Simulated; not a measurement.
# Ti3NbAl12 (Ti on 75 % of the Nb sites, one arrangement): spectral function in the small cell's zone, part 3 of 3

Aim: the bands of Ti3NbAl12 (Ti on 75 % of the Nb sites, one arrangement) unfolded onto the small cell's zone, to see what the second element does to them.

DFT, PBE, plane-wave PAW, default files, scalar-relativistic.

So far: Starting point; Relaxing the atoms; Unfolding onto the small cell.

The structure was built from a prototype and need not be the compound's stable phase.

## (3) Unfolding onto the small cell (continued)

Shapes are the site's partial DOS without matrix elements, which overweights lines from ligand s bands. Intensity against emission energy less the core level's binding energy, zero at the Fermi level; read off at these points; values in % of the unpolarised maximum:

```tsv
emission energy less the core level's binding energy (eV)	Ti L-alpha	Nb L-beta2	Al K-beta	Al K-beta, E along x	Al K-beta, E along y	Al K-beta, E along z	Al L2,3
-11.50	0.222	2.25	2.07	2.08	2.08	2.05	4.10
-11.00	0.260	2.61	2.80	2.82	2.82	2.76	6.75
-10.50	0.315	3.06	4.13	4.16	4.16	4.06	13.3
-10.00	0.399	3.67	6.57	6.64	6.64	6.45	26.2
-9.50	0.540	4.50	10.4	10.5	10.5	10.2	41.7
-9.00	0.775	5.62	15.3	15.5	15.5	14.9	55.0
-8.50	1.15	7.14	20.5	20.9	20.9	19.5	65.8
-8.00	1.71	9.13	25.4	26.3	26.3	23.6	72.8
-7.50	2.56	11.7	30.2	31.2	31.2	28.3	79.6
-7.00	3.78	14.8	34.7	34.9	34.9	34.5	84.5
-6.50	5.25	18.4	38.4	37.7	37.7	40.0	88.7
-6.00	6.49	22.2	40.4	39.2	39.2	43.0	85.7
-5.50	7.68	26.5	42.6	40.8	40.8	46.2	84.0
-5.00	9.31	31.6	45.8	44.3	44.3	48.8	90.3
-4.50	12.0	37.7	51.1	49.8	49.8	53.7	99.8
-4.00	14.0	44.8	55.5	54.1	54.1	58.3	87.9
-3.50	16.9	53.6	61.2	60.1	60.1	63.5	77.2
-3.00	22.4	65.1	70.2	68.6	68.6	73.4	83.4
-2.50	31.7	79.1	81.2	79.9	79.9	83.9	82.6
-2.00	47.9	92.8	94.0	93.8	93.8	94.3	76.8
-1.50	72.8	99.8	99.9	101	101	98.6	65.0
-1.42	77.4	100.0	99.9	101	101	98.3	63.0
-1.00	96.3	94.9	90.5	91.9	91.9	87.6	52.2
-0.72	99.8	86.7	76.0	77.7	77.7	72.1	43.8
-0.50	94.5	78.1	62.0	63.9	63.9	57.5	36.4
0.00	53.5	55.6	31.1	32.4	32.4	27.3	16.1
0.50	14.3	35.8	12.3	12.6	12.6	10.9	3.55
1.00	4.06	22.9	5.96	6.05	6.05	5.59	1.53
```

Shapes are the site's partial DOS without matrix elements, which overweights lines from ligand s bands. Emission peaks, by row:

```tsv
line	energy (eV)	height (%)
Ti L-alpha	-0.75	100
Nb L-beta2	-1.45	100
Al K-beta	-1.5	100
Al K-beta, E along x	-1.45	100.7
Al K-beta, E along y	-1.45	100.7
Al K-beta, E along z	-1.55	98.72
Al L2,3	-6.4	88.84
Al L2,3	-4.45	100
Al L2,3	-2.85	84
```

The spectra weight each projected shell by its atomic cross section (Dirac–Hartree–Slater) and angular factor, for linear light with the analyser at 0° from the polarisation. Broadening, on top of any smearing of the DOS itself: a Gaussian of 0.45 eV and a Lorentzian of 0.05 eV plus 0.08 times the binding energy (full widths), Fermi edge at 300 K. Curves are cut 10 eV under the photon energy, above any shell that the free atom's threshold puts out of reach, or at the lower edge of the window: 11.2 eV at 21.2 eV, 11.9 eV at 100 eV, 11.9 eV at 1486.7 eV, 11.9 eV at 8047.8 eV and 11.9 eV at 9251.7 eV. A star in tables and legends marks shells that hold the states left over by the projection (1.1 % of the filled ones), a stand-in for orbitals that the files don't project on. Dipole terms alone, which is rough above 3 keV; no background, satellites or final-state effects.

Share of each shell in the spectrum's area (%), by photon energy:

```tsv
shell	21.2 eV	100 eV	1486.7 eV	8047.8 eV	9251.7 eV
Al 3s	6.6	12.1	46.9	71.3	71.8
Al 3p	1.9	19.6	8.7	1.8	1.5
Nb 5s	0.0	0.2	1.3	5.8	6.4
Nb 4d	50.0	0.2	30.9	7.9	6.7
Ti 4s	0.5	0.8	4.7	12.2	12.7
Ti 3d	40.8	67.1	6.9	0.5	0.4
```

States with weight above 0.08 nearest the zero at Γ of the zone, within the window kept, -9.0 to 3.0 eV (levels that the program groups as degenerate share a row):

```tsv
E (eV)	weight, total
-1.78	0.92
-1.66	0.54
-1.49	0.88
-1.20	0.42
-1.09	0.10
0.68	0.95
1.71	0.85
1.71	0.90
1.75	0.14
2.22	0.91
```

States with weight above 0.08 nearest the zero at X of the zone, within the window kept, -9.0 to 3.0 eV (levels that the program groups as degenerate share a row):

```tsv
E (eV)	weight, total
-3.81	1.00
-2.70	0.99
-2.41	0.94
-1.41	0.67
-1.03	0.28
1.74	0.87
1.92	0.95
2.69	0.99
2.80	0.40
2.94	0.53
```

States with weight above 0.08 nearest the zero at P of the zone, within the window kept, -9.0 to 3.0 eV (levels that the program groups as degenerate share a row):

```tsv
E (eV)	weight, total
-4.36	0.99
-2.02	0.93
-2.00	0.92
-1.60	0.19
-1.24	0.12
-1.17	0.74
0.80	0.99
1.74	0.81
1.80	0.09
1.92	0.94
```

States with weight above 0.08 nearest the zero at N of the zone, within the window kept, -9.0 to 3.0 eV (levels that the program groups as degenerate share a row):

```tsv
E (eV)	weight, total
-1.60	0.39
-1.17	0.09
-1.12	0.45
-0.72	0.34
-0.41	0.48
-0.29	0.14
0.31	0.47
0.35	0.48
1.75	0.47
1.80	0.43
```

The largest force component on a free atom is 0.008 eV/Å, so the atoms are at rest for these settings too. At the Fermi level the DOS is 9.68 states/eV a cell, and on the broadened curves Ti 3d holds 57 % of the total there.

## (4) Results

```
least gap of the main run, on its meshes and path                                                       : under 0.05 eV or none
weight of the stored levels near the edges (6 eV each way at most) held by levels of under half a state : 25 %, in 17.3 levels a point
strongest listed peak within 13 eV of the zero, at 1486.7 eV                                            : 1.4 eV binding, mostly Nb 4d
strongest listed peak within 13 eV of the zero, at 21.2 eV                                              : 1.0 eV binding, mostly Ti 3d
Nb 4d centre of the filled part                                                                         : -2.29 eV (4.8 states an atom)
```

In Ti3NbAl12 (Ti on 75 % of the Nb sites, one arrangement), 61 % of the unfolded weight of the stored levels near the edges (6 eV each way at most) lies in levels of weight 0.8 or more, which follow one band of the small cell, and 25 % in levels under 0.5 (counting the strongest levels, 40 or so a point); close or degenerate levels can share a band's weight without a visible splitting, and the cell has no clear gap on its mesh. At 21.2 eV the valence spectrum has its highest listed peak within 10.8 eV at 1.0 eV (Ti 3d). At 1486.7 eV the valence spectrum has its highest listed peaks within 11.5 eV at 1.4 eV (Nb 4d), 4.3 eV (Al 3s) and 6.3 eV (Al 3s). The shell named is the one with most of the intensity, cross sections included, not always the one with most states there. In the main run, from 1486.7 eV towards hard X-rays the Al 3s share grows by 25 points, as its cross section falls more slowly with photon energy than those of the shells it gains on. Runs of this task that aren't shown: a run on the same cell and settings as one shown. Point labels of the unfolded spectra are those of the small cell's ideal zone; band tables of other cells use their own zones, and a strained cell shifts the points a little. In an ordered cell, fractional weights come from the new period, which folds the small cell's bands onto each other and mixes them.

Run times and hardware (PBE, Ti3NbAl12, 32 atoms, k-mesh 4×4×4, cutoff 420 eV), all on 8 threads of Intel Xeon at 2.80GHz (Skylake/Cascade Lake), shared host:

| run | wall time |
| --- | --- |
| relaxation of atoms | 24 s |
| SCF, states at listed k-points, fields at the nuclei and DOS | 27 s |

[Logs are printed without paths, hosts, clocks, repeated set-up lines and the standing remarks that a program may print on its own settings, such as how far it seeks lower states.]

[Hosts, paths, dates, database ids (printed as entryN), source tags and the programs' standing remarks are cut or masked in the printed files.]

[Maps of the electrostatic potential energy from the program leave out the sawtooth potential of an applied field or a dipole correction, so their vacuum need not be flat; work functions include it.]
